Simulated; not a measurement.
# Y on Ir(100): change of the work function, part 5 of 5

Wanted: Δφ(θ) for Y/Ir(100), starting from the bridge site.

Plane-wave DFT, PBE-D3(BJ), built-in PAW.

So far, work function, upper face (eV): step 2 (the clean slab) 5.55; step 4 (the covered slab, coverage 0.5 ML) 3.23; step 6 (the slab at 0.25 ML, atoms frozen) 2.26; step 7 (the substrate of the 0.25 ML cell alone) 5.54; step 8 (the adsorbate layer of the 0.25 ML cell alone) 3.14.

**10. Varying the input**

This step: plane-wave DFT, PBE-D3(BJ), built-in PAW.

System of this step: YIr8 (Y/Ir(100)). The cell holds 18 atoms: 16 Ir and 2 Y. Its edges and angles: a = 5.431 Å, b = 5.431 Å, c = 26.906 Å, α = 90.0°, β = 90.0°, γ = 90.0°. Vacuum lies along c.

A run with a changed input: it repeats the earlier run at 0.5 ML with scf.occupations.width from 0.1 removed and scf.occupations.method from fermi_dirac to tetrahedron_uncorrected.

Contents of input.yaml:

```yaml
crystal:
  lattice:
    - [5.4305800796, 0.0, 0.0]
    - [0.0, 5.4305800796, 0.0]
    - [0.0, 0.0, 26.9064714726]
  atoms:
    - { symbol: Ir, position: [0.25, 0.25, 0.3344920202] }
    - { symbol: Ir, position: [0.0, 0.0, 0.4058503179] }
    - { symbol: Ir, position: [0.25, 0.25, 0.478021903] }
    - { symbol: Ir, position: [0.0, 0.0, 0.546601294] }
    - { symbol: Ir, position: [0.25, 0.75, 0.3344920202] }
    - { symbol: Ir, position: [0.0, 0.5, 0.4058503179] }
    - { symbol: Ir, position: [0.25, 0.75, 0.478021903] }
    - { symbol: Ir, position: [0.0, 0.5, 0.546601294] }
    - { symbol: Ir, position: [0.75, 0.25, 0.3344920202] }
    - { symbol: Ir, position: [0.5, 0.0, 0.4058503179] }
    - { symbol: Ir, position: [0.75, 0.25, 0.478021903] }
    - { symbol: Ir, position: [0.5, 0.0, 0.546601294] }
    - { symbol: Ir, position: [0.75, 0.75, 0.3344920202] }
    - { symbol: Ir, position: [0.5, 0.5, 0.4058503179] }
    - { symbol: Ir, position: [0.75, 0.75, 0.478021903] }
    - { symbol: Ir, position: [0.5, 0.5, 0.546601294] }
    - { symbol: "Y", position: [0.25, 0.0, 0.6655079798] }
    - { symbol: "Y", position: [0.75, 0.5, 0.6655079798] }
kpoints:
  mp_grid: { grid: [6, 6, 1] }
hamiltonian:
  xc: pbe
  dispersion: d3bj
scf:
  occupations: { method: tetrahedron_uncorrected }
  convergence: { dr2_threshold: 1.0e-08 }
efield:
  axis: 3
  dipole_correction: true
  ramp_position: 0.97
  ramp_width: 0.06
relax:
  f_tol: 0.02
  max_steps: 60
  constraints: [{ sites: [0, 1, 4, 5, 8, 9, 12, 13] }]
output:
  bader: true
  dos: { projected: true, e_range: [-8, 4] }
  write_potential: true
  write_density: true
  volumetric_format: npy
```

Command:

```console
$ dft run input.yaml --threads 4 --pin off --max-ram 12288MiB --backend cpu --events-out ev --progress --plain --runs-dir out
```

Numbers of over 12 decimals in the logs are rounded to 6 here.

Output:

```text
Warning: relax: with tetrahedron occupations the Hellmann–Feynman forces and the energy need not agree along the walk (scf.occupations.method in the input reference, under Limitations); prefer a smearing scheme for the relaxation and re-run the relaxed geometry with tetrahedron occupations for the final energies/DOS
band count auto-derived: 178 (N_el = 294.0; filled up to band 147; 177 by the electrons, moments and atoms)
[...]
Crystal: 18 atoms, lattice volume = 793.504 Å³
Basis set: ecut = 420 eV, 15485 PW (Γ), exchange–correlation on 80×80×360 points (8 copies of the dense FFT grid, shifted against one another)
Bands: 178, of which v1, the nominal top of the filled ones, is band 147 counted from 1 (146 counted from 0)
Symmetry: 8 space group operations
[...]
k-points: 16 of 36
[...]
SCF iter   1: F=—  HF=-198660.484767 eV  |F-HF|=—  |Δ(HF+E_count)|=         —  Δρ=6.33e-3  dr2=1.60e0  ethr=1.77e-3  p=0.280 e·Å  D=6.37e-2 V/Å  ΔV_dip=-1.72 eV  dr2_dipole=2.39e-2  V_vac-E_F(+/−)=3.47/5.19 eV  ⟨swp⟩=7.4  Hψ=10738  notcnv=0  defer=234
[...]
SCF iter  17: F=-198660.413090 eV  HF=-198660.413090 eV  |F-HF|=2.18e-9  |Δ(HF+E_count)|=   1.95e-8  Δρ=3.68e-7  dr2=4.64e-9  ethr=3.40e-12  p=0.372 e·Å  D=8.49e-2 V/Å  ΔV_dip=-2.28 eV  dr2_dipole=4.15e-12  V_vac-E_F(+/−)=3.31/5.59 eV  ⟨swp⟩=15.2  Hψ=22065  notcnv=0
SCF 1 converged in 17 iterations: F = -198660.413090 eV  dr2 = 4.64e-9
[...]
relax step   1: F+E_penalty+E_count = -198660.41308981 eV  Δ(F+E_penalty+E_count) = +0.000e0 eV  max|allowed force component| = 2.301e0 eV/Å  Δτ_max = 0.0000 Å  (17 SCF iters, accepted)
[...]
SCF iter  18: F=-198661.647260 eV  HF=-198661.647260 eV  |F-HF|=2.82e-9  |Δ(HF+E_count)|=   1.06e-8  Δρ=5.27e-7  dr2=4.43e-9  ethr=2.24e-12  p=0.358 e·Å  D=8.17e-2 V/Å  ΔV_dip=-2.20 eV  dr2_dipole=1.34e-10  V_vac-E_F(+/−)=3.39/5.59 eV  ⟨swp⟩=13.7  Hψ=20595  notcnv=0
SCF 2 converged in 18 iterations: F = -198661.647260 eV  dr2 = 4.43e-9
relax step   2: F+E_penalty+E_count = -198661.64725998 eV  Δ(F+E_penalty+E_count) = -1.234e0 eV  max|allowed force component| = 2.497e0 eV/Å  Δτ_max = 0.1950 Å  (18 SCF iters, accepted)
[...]
SCF iter  18: F=-198662.759776 eV  HF=-198662.759776 eV  |F-HF|=4.83e-9  |Δ(HF+E_count)|=  3.78e-10  Δρ=5.88e-7  dr2=6.02e-9  ethr=1.35e-12  p=0.351 e·Å  D=8.00e-2 V/Å  ΔV_dip=-2.15 eV  dr2_dipole=4.07e-10  V_vac-E_F(+/−)=3.43/5.58 eV  ⟨swp⟩=12.8  Hψ=21057  notcnv=0
SCF 3 converged in 18 iterations: F = -198662.759776 eV  dr2 = 6.02e-9
relax step   3: F+E_penalty+E_count = -198662.75977644 eV  Δ(F+E_penalty+E_count) = -1.113e0 eV  max|allowed force component| = 2.341e0 eV/Å  Δτ_max = 0.1935 Å  (18 SCF iters, accepted)
[...]
relax step   4: F+E_penalty+E_count = -198663.57539671 eV  Δ(F+E_penalty+E_count) = -8.156e-1 eV  max|allowed force component| = 1.623e0 eV/Å  Δτ_max = 0.1922 Å  (18 SCF iters, accepted)
[...]
relax step   5: F+E_penalty+E_count = -198664.06026834 eV  Δ(F+E_penalty+E_count) = -4.849e-1 eV  max|allowed force component| = 8.739e-1 eV/Å  Δτ_max = 0.2000 Å  (17 SCF iters, accepted)
[...]
relax step   6: F+E_penalty+E_count = -198664.20872941 eV  Δ(F+E_penalty+E_count) = -1.485e-1 eV  max|allowed force component| = 1.850e-1 eV/Å  Δτ_max = 0.1743 Å  (18 SCF iters, accepted)
[...]
relax step   7: F+E_penalty+E_count = -198664.21398257 eV  Δ(F+E_penalty+E_count) = -5.253e-3 eV  max|allowed force component| = 6.633e-2 eV/Å  Δτ_max = 0.0133 Å  (15 SCF iters, accepted)
SCF iter   1: F=—  HF=-198664.215689 eV  |F-HF|=—  |Δ(HF+E_count)|=         —  Δρ=2.35e-4  dr2=8.34e-4  ethr=1.66e-5  p=0.374 e·Å  D=8.52e-2 V/Å  ΔV_dip=-2.29 eV  dr2_dipole=2.63e-4  V_vac-E_F(+/−)=3.22/5.51 eV  ⟨swp⟩=2.2  Hψ=4567  notcnv=0  defer=313
[...]
SCF iter  11: F=-198664.214881 eV  HF=-198664.214881 eV  |F-HF|=2.04e-9  |Δ(HF+E_count)|=   1.53e-8  Δρ=1.07e-6  dr2=4.50e-9  ethr=3.40e-12  p=0.374 e·Å  D=8.53e-2 V/Å  ΔV_dip=-2.29 eV  dr2_dipole=1.09e-10  V_vac-E_F(+/−)=3.22/5.51 eV  ⟨swp⟩=10.8  Hψ=21522  notcnv=0
SCF 8 converged in 11 iterations: F = -198664.214881 eV  dr2 = 4.50e-9
relax step   8: F+E_penalty+E_count = -198664.21488097 eV  Δ(F+E_penalty+E_count) = -8.984e-4 eV  max|allowed force component| = 4.436e-3 eV/Å  Δτ_max = 0.0044 Å  (11 SCF iters, accepted)
SCF converged after 11 iterations
Stability not checked: this state was not tested for a lower state beside it, because the mixer in use, unlike msr1, does not test its closes by its own steps (another_mixer; see scf.mixing.algorithm and scf.lower_state_search)
Free energy (F): -198664.214881 eV
[...]
Internal energy: -198664.208649 eV  (E = F + TS)
E sigma→0 (E₀):  -198664.214881 eV
Entropy (-TS):   -0.006232 eV (-0.346 meV/atom)
Fermi energy:    5.413188 eV
Dipole field:    D = 0.085261 V/Å  (p = 0.373884 e·Å, saw-weighted, corrected)
Work function:   Φ+ = 3.2165 eV   Φ− = 5.5106 eV
[...]
--- Forces (eV/Å), atoms counted from 1 ---
  atom   1  Ir     0.00000000     0.08289715     0.85619756
  atom   2  Ir    -0.11674918    -0.00000000    -0.85156090
  atom   3  Ir     0.00000000    -0.00101032    -0.00293026
  atom   4  Ir    -0.00030622    -0.00000000    -0.00391079
  atom   5  Ir     0.00000000    -0.08289715     0.85619756
  atom   6  Ir     0.11674918     0.00000000    -0.85156090
  atom   7  Ir     0.00000000     0.00101032    -0.00293026
  atom   8  Ir     0.00030622    -0.00000000    -0.00391079
  atom   9  Ir     0.00000000    -0.08289715     0.85619756
  atom  10  Ir     0.11674918     0.00000000    -0.85156090
  atom  11  Ir     0.00000000     0.00101032    -0.00293026
  atom  12  Ir     0.00030622    -0.00000000    -0.00391079
  atom  13  Ir     0.00000000     0.08289715     0.85619756
  atom  14  Ir    -0.11674918    -0.00000000    -0.85156090
  atom  15  Ir     0.00000000    -0.00101032    -0.00293026
  atom  16  Ir    -0.00030622    -0.00000000    -0.00391079
  atom  17  Y     -0.00000000    -0.00000000     0.00443645
  atom  18  Y     -0.00000000     0.00000000     0.00443645
  max |Σ_I F_I| component: 5.53e-5 eV/Å
--- Band table (eV; the first three rows and the last of 16) ---
  k-point 0: bands = [... 143 lower, 5.6327, 5.7243, 5.7555, 5.9016, 6.0834, 6.1401, 6.1697, 6.1917, ... 27 higher]
  k-point 1: bands = [... 143 lower, 5.5598, 5.6313, 5.6417, 5.7755, 5.8646, 5.8733, 6.0093, 6.0858, ... 27 higher]
  k-point 2: bands = [... 143 lower, 5.3020, 5.3828, 5.4473, 5.4609, 5.5541, 5.6792, 5.7096, 5.8024, ... 27 higher]
  k-point 15: bands = [... 143 lower, 4.1462, 4.7099, 4.7099, 4.7192, 4.7192, 4.8896, 4.8896, 4.9572, ... 27 higher]
--- Relaxed structure (8 steps of the walk, 8 accepted, 0 SCFs on fresh bases) ---
  F+E_penalty+E_count = -198664.21488097 eV   max|allowed force component| = 4.436e-3 eV/Å
  atoms:
    - { symbol: Ir, position: [0.25, 0.25, 0.3344920202] }
    - { symbol: Ir, position: [0.0, 0.0, 0.405850] }
    - { symbol: Ir, position: [0.25, 0.246567, 0.477689] }
    - { symbol: Ir, position: [-0.0063643, 0, 0.548050] }
    - { symbol: Ir, position: [0.25, 0.750000, 0.3344920202] }
    - { symbol: Ir, position: [0.0, 0.5, 0.405850] }
    - { symbol: Ir, position: [0.25, 0.753433, 0.477689] }
    - { symbol: Ir, position: [0.0063643, 0.5, 0.548050] }
    - { symbol: Ir, position: [0.750000, 0.25, 0.3344920202] }
    - { symbol: Ir, position: [0.5, 0.0, 0.405850] }
    - { symbol: Ir, position: [0.750000, 0.253433, 0.477689] }
    - { symbol: Ir, position: [0.506364, 0, 0.548050] }
    - { symbol: Ir, position: [0.750000, 0.750000, 0.3344920202] }
    - { symbol: Ir, position: [0.5, 0.5, 0.405850] }
    - { symbol: Ir, position: [0.750000, 0.746567, 0.477689] }
    - { symbol: Ir, position: [0.493636, 0.5, 0.548050] }
    - { symbol: Y, position: [0.25, 0.0, 0.630325] }
    - { symbol: Y, position: [0.750000, 0.5, 0.630325] }
--- Bader charges: 18 sites ---
  site symbol  charge [e]  shift [e]
     0     Ir     -0.0633     0.0000
     1     Ir      0.0610     0.0000
     2     Ir      0.0210     0.0000
     3     Ir     -0.5206     0.0001
     4     Ir     -0.0633     0.0000
     5     Ir      0.0610     0.0000
     6     Ir      0.0210     0.0000
     7     Ir     -0.5207     0.0001
     8     Ir     -0.0633     0.0000
     9     Ir      0.0610     0.0000
    10     Ir      0.0210     0.0000
    11     Ir     -0.5207     0.0001
    12     Ir     -0.0633     0.0000
    13     Ir      0.0610     0.0000
    14     Ir      0.0211     0.0000
    15     Ir     -0.5206     0.0001
    16      Y      1.0038     0.0001
    17      Y      1.0038     0.0001
  estimated error of the sums over rays = 5.9e-4 e
```

Run time: 15 min. Hardware: 4 threads of Arm Neoverse V1, shared host; peak memory 3.4 GiB.

Relaxation path:

| step | energy less that of the first step (eV) | largest force component (eV/Å) |
| --- | --- | --- |
| 1 | 0.0000 | 2.3009 |
| 2 | -1.2342 | 2.4968 |
| 3 | -2.3467 | 2.3406 |
| 4 | -3.1623 | 1.6235 |
| 5 | -3.6472 | 0.8739 |
| 6 | -3.7956 | 0.1850 |
| 7 | -3.8009 | 0.0663 |
| 8 | -3.8018 | 0.0044 |

Forces are held to the 8 operations that the run works with; a distortion that breaks them can't arise in this run.

The atoms that moved most (Å):

| atom | dx | dy | dz | length |
| --- | --- | --- | --- | --- |
| Y18 | 0.000 | 0.000 | -0.947 | 0.947 |
| Y17 | 0.000 | 0.000 | -0.947 | 0.947 |
| Ir12 | 0.035 | 0.000 | 0.039 | 0.052 |
| Ir4 | -0.035 | 0.000 | 0.039 | 0.052 |
| Ir8 | 0.035 | 0.000 | 0.039 | 0.052 |
| Ir16 | -0.035 | 0.000 | 0.039 | 0.052 |
| Ir7 | 0.000 | 0.019 | -0.009 | 0.021 |
| Ir11 | 0.000 | 0.019 | -0.009 | 0.021 |

The relaxed structure:

```cif
data_structure
_symmetry_space_group_name_H-M 'P 1'
_symmetry_Int_Tables_number 1
_cell_length_a 5.4306
_cell_length_b 5.4306
_cell_length_c 26.9065
_cell_angle_alpha 90.000
_cell_angle_beta 90.000
_cell_angle_gamma 90.000
_cell_volume 793.50
loop_
_atom_site_label
_atom_site_type_symbol
_atom_site_fract_x
_atom_site_fract_y
_atom_site_fract_z
_atom_site_occupancy
Ir1 Ir 0.25000 0.25000 0.33449 1
Ir2 Ir 0.00000 0.00000 0.40585 1
Ir3 Ir 0.25000 0.24657 0.47769 1
Ir4 Ir 0.99364 0.00000 0.54805 1
Ir5 Ir 0.25000 0.75000 0.33449 1
Ir6 Ir 0.00000 0.50000 0.40585 1
Ir7 Ir 0.25000 0.75343 0.47769 1
Ir8 Ir 0.00636 0.50000 0.54805 1
Ir9 Ir 0.75000 0.25000 0.33449 1
Ir10 Ir 0.50000 0.00000 0.40585 1
Ir11 Ir 0.75000 0.25343 0.47769 1
Ir12 Ir 0.50636 0.00000 0.54805 1
Ir13 Ir 0.75000 0.75000 0.33449 1
Ir14 Ir 0.50000 0.50000 0.40585 1
Ir15 Ir 0.75000 0.74657 0.47769 1
Ir16 Ir 0.49364 0.50000 0.54805 1
Y17 Y 0.25000 0.00000 0.63033 1
Y18 Y 0.75000 0.50000 0.63033 1
```

Numbers from this step:

| Quantity | Value |
| --- | --- |
| work function, upper face | 3.217 eV |
| work function, lower face | 5.511 eV |
| dipole along the normal | 0.3739 e·Å |
| step between the vacuum levels | -2.294 eV |

The density of states has structure finer than the step of the table below, so its rows give means over 0.25 eV, whole bins alone (the curve runs from -8 to 1.98 eV). Peaks (eV: height): -5.440: 38.3, -3.880: 33.0, -3.580: 43.7, -3.370: 43.1, -3.100: 49.7, -2.080: 34.6, 0.810: 32.4.

Density of states against energy, zero at the Fermi level; means over each step:

energy (eV), density of states (states/eV a cell) and a bar from the least value:
```
    -7.75        3.2 
    -7.50        7.1 ####
    -7.25       10.9 #########
    -7.00        9.9 ########
    -6.75       15.9 ##############
    -6.50       16.7 ###############
    -6.25       19.3 ##################
    -6.00       17.4 ################
    -5.75       17.0 ################
    -5.50       17.0 ################
    -5.25       13.8 ############
    -5.00       15.0 #############
    -4.75       14.5 #############
    -4.50       19.6 ###################
    -4.25       20.0 ###################
    -4.00       18.4 #################
    -3.75       18.5 #################
    -3.50       29.5 ##############################
    -3.25       29.5 ##############################
    -3.00       25.1 #########################
    -2.75       15.5 ##############
    -2.50       18.4 #################
    -2.25       23.5 #######################
    -2.00       27.0 ###########################
    -1.75       21.3 #####################
    -1.50       25.1 #########################
    -1.25       20.5 ####################
    -1.00       16.6 ###############
    -0.75       23.4 #######################
    -0.50       21.6 #####################
    -0.25       21.7 #####################
     0.00       24.0 ########################
     0.25       18.9 ##################
     0.50       17.3 ################
     0.75       26.4 ##########################
     1.00       20.8 ####################
     1.25       16.6 ###############
     1.50       14.7 #############
     1.75       12.2 ##########
```

Projected DOS per atom over height of the atomic layer and energy from the Fermi level. Layers: Ir4 Ir4 Ir4 Ir4 Y2 from below.

Values in states/eV, 22 rows by 5 columns, each cell a mean:
```
0.45 0.36 0.39 0.49 2.12
0.68 0.74 0.78 0.71 2.00
1.39 1.57 1.43 0.86 1.23
1.06 0.92 0.96 0.79 1.21
1.73 1.16 0.96 1.03 1.09
1.89 1.07 0.93 1.20 0.91
1.60 0.91 0.83 0.80 0.64
1.41 0.99 1.28 1.53 1.00
2.12 0.92 1.02 1.52 0.76
1.62 0.90 0.93 1.58 0.72
1.15 0.62 0.75 1.61 0.56
1.73 1.78 1.71 1.74 0.32
1.09 1.22 1.37 1.66 0.45
1.00 1.26 1.11 1.18 0.14
0.98 1.13 0.96 1.09 0.08
0.90 1.07 0.88 1.03 0.07
0.73 1.09 0.92 0.87 0.04
0.89 1.53 1.28 0.91 0.08
0.54 1.30 1.62 0.79 0.07
0.28 1.09 1.30 0.52 0.05
0.25 0.83 0.91 0.38 0.04
0.11 0.31 0.32 0.15 0.02
```
Columns: height of the atomic layer (Å) from 9 to 17.0 (not evenly spaced); rows upwards: energy from the Fermi level (eV) from -7.96 to 1.95.

| quantity | this run | earlier run | difference |
| --- | --- | --- | --- |
| work function, upper face (eV) | 3.217 | 3.233 | -0.017 |
| work function, lower face (eV) | 5.511 | 5.515 | -0.0042 |
| dipole along the normal (e·Å) | 0.3739 | 0.3718 | 0.0021 |

What moves beyond 0.01 in its unit (for the dipole 0.5 % and 5e-5 e·Å): work function, upper face (-0.0169 eV) and dipole along the normal (+0.00206 e·Å).

**11. The same run with other settings**

System of this step: Ir(100). The cell holds 4 atoms: 4 Ir. Its edges and angles: a = 2.715 Å, b = 2.715 Å, c = 23.760 Å, α = 90.0°, β = 90.0°, γ = 90.0°. Vacuum lies along c.

An input spoilt on purpose, to show how the run answers: it repeats the earlier run at 0 ML with efield.ramp_position from 0.97 to 0.475, and scf.max_iter set to 75.

Contents of input.yaml:

```yaml
crystal:
  lattice:
    - [2.7152900398, 0.0, 0.0]
    - [0.0, 2.7152900398, 0.0]
    - [0.0, 0.0, 23.76]
  atoms:
    - { symbol: Ir, position: [0.5, 0.5, 0.3787878788] }
    - { symbol: Ir, position: [0.0, 0.0, 0.4595959596] }
    - { symbol: Ir, position: [0.5, 0.5, 0.5404040404] }
    - { symbol: Ir, position: [0.0, 0.0, 0.6212121212] }
kpoints:
  mp_grid: { grid: [11, 11, 1] }
hamiltonian:
  xc: pbe
  dispersion: d3bj
scf:
  occupations: { method: fermi_dirac, width: 0.1 }
  convergence: { dr2_threshold: 1.0e-08 }
  max_iter: 75
efield:
  axis: 3
  dipole_correction: true
  ramp_position: 0.475
  ramp_width: 0.06
relax:
  f_tol: 0.02
  max_steps: 60
  constraints: [{ sites: [0, 1] }]
output:
  write_potential: true
  write_density: true
  volumetric_format: npy
```

Output:

```text
The last accepted step is kept in <dir> (removed where the run ends without a failure and the disk answers)
Engine: dft, aarch64-unknown-linux-gnu
Pseudopotentials: kind: paw
Pseudopotential: Ir, paw, valence charge 17, recommended cutoff 420 eV (normal), Ir.paw
Functional definition: PBE
  parameter kappa = 0.804
  parameter beta = 0.066725
  exchange = pbe_x(kappa = kappa, mu = beta*pi^2/3)
  correlation = pbe_c(beta = beta)
Crystal: 4 atoms, lattice volume = 175.178 Å³
Basis set: ecut = 420 eV, 3491 PW (Γ), exchange–correlation on 40×40×320 points (8 copies of the dense FFT grid, shifted against one another)
Bands: 41, of which v1, the nominal top of the filled ones, is band 34 counted from 1 (33 counted from 0)
Symmetry: 8 space group operations
k-points: 21 of 121
Non-local potential: Ir, projectors of the file, l = 0: 3, l = 1: 2, l = 2: 2, l = 3: 1
PAW form: soft (Blöchl's): semilocal exchange-correlation on the pseudo side does not see the compensation charge
PAW one-centre angular grid: Ir, 590 points (default); XC on 64 Gauss nodes
Initial density: superposition of atomic densities (neutral atoms: chi_scale 0, normalization atom), corrected by the library's trained network
Initial wavefunctions: pseudopotential atomic-orbital guess
Functional: x = pbe(κ = 0.804, μ = 0.219515), c = pbe(β = 0.066725)
Error: efield: ion 2 (Ir) at fractional coordinate 0.5404 along the field axis lies inside the sawtooth ramp with 2 of the planes that the density is read on at each end, [0.4625, 0.5475] — the ramp must sit in vacuum (an ion there feels the fictitious reversed slope); set or move the ramp (efield.ramp_position / ramp_width) or move the geometry
```

The job ended after 0.16 s (4 threads; peak memory 0.27 GiB).

The input was rejected at the start.

The program's message: “Error: efield: ion 2 (Ir) at fractional coordinate 0.5404 along the field axis lies inside the sawtooth ramp with 2 of the planes that the density is read on at each end, [0.4625, 0.5475] — the ramp m …”

The fault put into the input: the ramp among the atoms.

**12. What came out**

| Quantity | Value |
| --- | --- |
| work function of the clean face | 5.55 eV |
| work function at 0.25 ML | 2.26 eV |
| work function at 0.5 ML | 3.23 eV |
| dipole per adsorbate at 0.25 ML, positive end outwards | 2.57 D |
| step of the potential from the moved charge at 0.25 ML, upper less lower side, atoms held | -3.28 eV |

Y lowers the work function of Ir(100) at the lowest coverage, by 3.29 eV: the adsorbate layer has its positive end outwards. The slab has 4 layers, at the tabulated experimental lattice constant, one starting site was run, and quantum-size effects of a slab this thin can reach one or two tenths of an eV. The main runs have no spin polarisation; a magnetic state could lie lower and would change these results.

[Logs are printed without paths, hosts, clocks, repeated set-up lines and the standing remarks that a program may print on its own settings, such as how far it seeks lower states.]

[Hosts, paths, dates, database ids (printed as entryN), source tags and the programs' standing remarks are cut or masked in the printed files.]

[Maps of the electrostatic potential energy from the program leave out the sawtooth potential of an applied field or a dipole correction, so their vacuum need not be flat; planar profiles and work functions include it.]

[The density of states shown here was stored with 400 of the rows of the run's finer table, so its peaks can read low, often by over a quarter, or be missed, and its means over a window can be off by a tenth or more.]
